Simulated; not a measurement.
# The 3-layer silicene (AB) between two gates, part 2 of 2

How do the bands of the 3-layer silicene (AB) follow a displacement field between two gates?

Plane-wave DFT, PBE-D3(BJ), built-in PAW (the session's first sound run).

So far. Step 7 (Gated layer, displacement field -3.62 V/nm): There is no gap.

### 8. Gated layer, displacement field 5.43 V/nm

Input file input.yaml:

```yaml
crystal:
  lattice:
    - [3.8217601887, 0.0, 0.0]
    - [-1.9108800943, 3.3097414106, 0.0]
    - [0.0, 0.0, 44.2669094951]
  atoms:
    - { symbol: Si, position: [0.6666666667, 0.3333333333, 0.4213079298] }
    - { symbol: Si, position: [0.3333333333, 0.6666666667, 0.4358777732] }
    - { symbol: Si, position: [0.0, 0.0, 0.4909910359] }
    - { symbol: Si, position: [0.6666666667, 0.3333333333, 0.5085670216] }
    - { symbol: Si, position: [0.6666666667, 0.3333333333, 0.5630673292] }
    - { symbol: Si, position: [0.3333333333, 0.6666666667, 0.5786920702] }
  periodic: [true, true, false]
  symmetry: { detect: true }
kpoints:
  mp_grid: { grid: [42, 42, 1] }
  band_path:
    path: [[0, 0, 0], [0.5, 0, 0], [0.33333333, 0.33333333, 0], [0, 0, 0]]
    npoints: 16
hamiltonian:
  xc: pbe
  dispersion: d3bj
scf:
  occupations: { method: fermi_dirac, width: 0.05 }
  convergence: { dr2_threshold: 1.0e-10 }
output:
  forces: true
  eigenvalues: true
  dos: { projected: true, e_range: [-3, 3], de: 0.01 }
  write_potential: true
  write_density: true
  volumetric_format: npy
  elf: true
external_charges:
  - { charge: 0, barrier: 10, axis: 3, height: 28.117, sigma: 0.25 }
  - { charge: -0.037947, axis: 3, height: 29.617, sigma: 0.33 }
  - { charge: 0, barrier: 10, axis: 3, height: 16.15, sigma: 0.25 }
  - { charge: 0.037947, axis: 3, height: 14.65, sigma: 0.33 }
```

Started as:

```
> dft run input.yaml --threads 4 --pin off --max-ram 6144MiB --backend cpu --events-out ev --progress --plain --runs-dir out
```

Wall time 86 s (4 threads of Arm Neoverse V1, shared host); peak memory 1.8 GiB.

Running mean over a fixed 2.5 Å (it still follows the layers) of the planar mean; beyond a gate it holds the 10 eV model barrier. The electron's electrostatic potential energy less the Fermi level by z:

z (Å), electron's electrostatic potential energy less the Fermi level (eV) and a bar from the least value:
```
        4       12.7 ##########################
        5       12.7 ##########################
        6       12.7 ##########################
        7       12.7 ##########################
        8       12.7 ##########################
        9       12.7 ##########################
       10       12.7 ##########################
       11       12.7 ##########################
       12       12.7 ##########################
       13       12.7 ##########################
       14       12.8 ##########################
       15       12.4 #########################
       16        9.0 #####################
       17        3.9 ##############
       18       -3.6 ####
       19       -6.7 
       20       -4.3 ###
       21       -3.7 ####
       22       -6.5 
       23       -4.4 ###
       24       -3.5 ####
       25       -6.4 
       26       -4.7 ###
       27        2.4 ############
       28        9.3 #####################
       29       13.9 ###########################
       30       15.7 ##############################
       31       15.8 ##############################
       32       15.8 ##############################
       33       15.8 ##############################
       34       15.8 ##############################
       35       15.8 ##############################
       36       15.8 ##############################
       37       15.8 ##############################
       38       15.8 ##############################
       39       15.8 ##############################
       40       15.8 ##############################
```

There is no gap.

### 9. The series together

This step: plane-wave DFT, PBE-D3(BJ), built-in PAW; response to a displacement field between two gates.

The potential behind each gate is read from every run and counted from the uncharged case.

Numbers from this step:

```
electrostatic distance between the gates : 5.488 Å
geometric distance between the gates     : 14.97 Å
```

Electron's potential behind the upper gate less behind the lower, less the value without field. The step of the electron's potential energy between the gates by displacement field D/eps0:

```
displacement field D/eps0 (V/nm)  step of the electron's potential energy between the gates (eV)
                           -3.62                                                           -1.99
                           -1.81                                                          -0.993
                            0.00                                                               0
                            1.81                                                           0.993
                            3.62                                                            1.99
                            5.43                                                            2.98
```

By hand: 5.43 V/nm over the 14.97 Å between the sheets would give 8.12 V in vacuum; the run has 2.98 V, as over 5.49 Å.

### 10. Varying the input

This step: plane-wave DFT, PBE-D3(BJ), built-in PAW, but for the change named below.

A run with a changed input: it repeats the earlier run at 1.81 V/nm with scf.eigensolver.kind to davidson, basis.precision to f64 and hamiltonian.xc from pbe to lda.

input.yaml, the sections that differ from step 8:

```yaml
hamiltonian:
  xc: lda
  dispersion: d3bj
scf:
  occupations: { method: fermi_dirac, width: 0.05 }
  convergence: { dr2_threshold: 1.0e-10 }
  eigensolver: { kind: davidson }
output:
  forces: true
  eigenvalues: true
  write_potential: true
  write_density: true
  volumetric_format: npy
external_charges:
  - { charge: 0, barrier: 10, axis: 3, height: 28.117, sigma: 0.25 }
  - { charge: -0.012649, axis: 3, height: 29.617, sigma: 0.33 }
  - { charge: 0, barrier: 10, axis: 3, height: 16.15, sigma: 0.25 }
  - { charge: 0.012649, axis: 3, height: 14.65, sigma: 0.33 }
basis:
  precision: f64
# crystal, kpoints: as in step 8
```

The job ended after 1.8 min (4 threads; peak memory 1.2 GiB).

Numbers from this step:

| Quantity | Value |
| --- | --- |
| energy at zero smearing | -3650.2760 eV |
| potential beyond the upper barrier and gate, less the barrier, from the Fermi level | 4.965 eV |

Electronic bands along the path, in eV, zero at the Fermi level:

```
  point  band 9  band 10  band 11  band 12  band 13  band 14  band 15  band 16
      Γ   -0.82    -0.77    -0.34    -0.34     1.38     2.08     2.43     2.70
halfway   -2.03    -1.69    -1.04    -0.21     0.51     1.41     2.09     2.46
      M   -2.27    -1.61    -1.58    -1.17    -0.07     0.63     1.27     1.98
halfway   -2.97    -2.74    -1.24    -0.72     0.19     0.92     2.81     3.00
      K   -4.09    -2.50    -0.69    -0.46    -0.12     0.24     3.42     3.48
halfway   -2.54    -2.29    -1.93     0.01     0.76     1.85     3.18     3.45
      Γ   -0.82    -0.77    -0.34    -0.34     1.38     2.08     2.43     2.70
```

Force by atom:

| atom | x (eV/Å) | y (eV/Å) | z (eV/Å) | size |
| --- | --- | --- | --- | --- |
| Si1 | 0.000 | 0.000 | 0.371 | 0.371 |
| Si2 | 0.000 | 0.000 | 0.032 | 0.032 |
| Si3 | 0.000 | 0.000 | 0.074 | 0.074 |
| Si4 | 0.000 | 0.000 | -0.007 | 0.007 |
| Si5 | 0.000 | 0.000 | -0.053 | 0.053 |
| Si6 | 0.000 | 0.000 | -0.403 | 0.403 |

```
                                                                                quantity  this run  earlier run  difference
potential beyond the upper barrier and gate, less the barrier, from the Fermi level (eV)     4.965        4.790        0.17
```

It moves by +0.175 eV.

Of the bands kept, 2 cross the Fermi level on this path.

### 11. A changed input: scf.n_extra_bands = 16

This step: plane-wave DFT, PBE-D3(BJ), built-in PAW.

Another changed input: it repeats the earlier run at 1.81 V/nm with scf.n_extra_bands to 16.

input.yaml, as its differences from that of step 10:

```diff
@@ -20,3 +20,3 @@
 hamiltonian:
-  xc: lda
+  xc: pbe
   dispersion: d3bj
@@ -25,3 +25,3 @@
   convergence: { dr2_threshold: 1.0e-10 }
-  eigensolver: { kind: davidson }
+  n_extra_bands: 16
 output:
@@ -37,3 +37 @@
   - { charge: 0.012649, axis: 3, height: 14.65, sigma: 0.33 }
-basis:
-  precision: f64
```

Elapsed: 2.1 min, on 4 threads; peak memory 2.4 GiB; 8.4 min of CPU time.

This step gave:

```
energy at zero smearing                                                             : -3813.4305 eV
potential beyond the upper barrier and gate, less the barrier, from the Fermi level : 4.790 eV
```

Electronic bands along the path, in eV, zero at the Fermi level:

```
  point  band 9  band 10  band 11  band 12  band 13  band 14  band 15  band 16
      Γ   -0.84    -0.74    -0.37    -0.37     1.42     2.17     2.50     2.74
halfway   -2.06    -1.72    -1.07    -0.19     0.53     1.44     2.14     2.51
      M   -2.30    -1.61    -1.60    -1.18    -0.07     0.67     1.34     2.04
halfway   -2.98    -2.76    -1.24    -0.73     0.18     0.93     2.85     3.05
      K   -4.09    -2.52    -0.70    -0.46    -0.14     0.23     3.46     3.54
halfway   -2.55    -2.30    -1.94     0.02     0.76     1.85     3.23     3.49
      Γ   -0.84    -0.74    -0.37    -0.37     1.42     2.17     2.50     2.74
```

Force by atom:

| atom | x (eV/Å) | y (eV/Å) | z (eV/Å) | size |
| --- | --- | --- | --- | --- |
| Si1 | 0.000 | 0.000 | 0.174 | 0.174 |
| Si2 | 0.000 | 0.000 | 0.045 | 0.045 |
| Si3 | 0.000 | 0.000 | -0.004 | 0.004 |
| Si4 | 0.000 | 0.000 | 0.010 | 0.010 |
| Si5 | 0.000 | 0.000 | -0.018 | 0.018 |
| Si6 | 0.000 | 0.000 | -0.193 | 0.193 |

```
                                                                                quantity  this run  earlier run  difference
potential beyond the upper barrier and gate, less the barrier, from the Fermi level (eV)     4.790        4.790           0
```

Nothing in the table moves by 0.01 in its unit.

### 12. Outcome

| Item | Value |
| --- | --- |
| gap with uncharged gates | none |
| electrostatic distance between the gates | 5.49 Å |
| geometric distance between the gates | 15.0 Å |
| gap at 5.43 V/nm | none |

**Reading.** The stack has no gap, with or without a field of 5.4 V/nm. The layers screen the field: the voltage is that of a vacuum gap 9.5 Å narrower than the real distance. The gates are charged sheets behind model barriers, not atoms. Gaps are the smaller of those on the path and on the mesh; band edges between these points would make them smaller still. After relaxation neighbouring layers come as close as 2.4 Å along the normal, so they are bonded in part and no longer a van der Waals stack.

[Logs are printed without paths, hosts, clocks, repeated set-up lines and the standing remarks that a program may print on its own settings, such as how far it seeks lower states.]

[Hosts, paths, dates, database ids (printed as entryN), source tags and the programs' standing remarks are cut or masked in the printed files.]

[Maps of the electrostatic potential energy from the program leave out the sawtooth potential of an applied field or a dipole correction, so their vacuum need not be flat; planar profiles and work functions include it.]
